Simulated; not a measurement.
Entries from a set of simulations; values are calculated unless marked as measured.

```cif
data_srhfas2
_symmetry_space_group_name_H-M 'R-3m:H'
_symmetry_Int_Tables_number 166
_cell_length_a 3.9618
_cell_length_b 3.9618
_cell_length_c 20.9695
_cell_angle_alpha 90.000
_cell_angle_beta 90.000
_cell_angle_gamma 120.000
_cell_volume 285.03
loop_
_atom_site_label
_atom_site_type_symbol
_atom_site_symmetry_multiplicity
_atom_site_Wyckoff_symbol
_atom_site_fract_x
_atom_site_fract_y
_atom_site_fract_z
_atom_site_occupancy
Sr1 Sr 3 a 0.00000 0.00000 0.00000 1
Hf1 Hf 3 b 0.66667 0.33333 0.83333 1
As1 As 6 c 0.33333 0.66667 0.90404 1
_calc_subject 'SrHfAs2 (invented, alpha-NaFeO2 type): runs on the way to band edges'
_calc_method 'DFT PBEsol, scalar-relativistic, plane waves, PAW'
_calc_program 'unnamed code'
_calc_settings_of_one_run 'cutoff 420 eV, 12×12×12 k-mesh, Gaussian occupations, smearing width 0.1 eV'
_calc_cost '4 runs, 91 s in all on 2 threads of Arm Neoverse V2, shared host (the runs of this entry)'
_calc_notes 'The structure was built from a prototype and need not be the compound’s stable phase. The structure was built on a prototype and is not known to exist; its stability against other structures was not tested.'
_calc_volume_per_atom '23.8 Å³'
_calc_gap_on_the_k_mesh_of_the_ground_state '0 eV'
```

[Launcher and loader lines and one remark on files are left out of these logs.]

[Logs are printed without paths, hosts, clocks, repeated set-up lines and the standing remarks that a program may print on its own settings, such as how far it seeks lower states.]

[Hosts, paths, dates, database ids (printed as entryN), source tags and the programs' standing remarks are cut or masked in the printed files.]
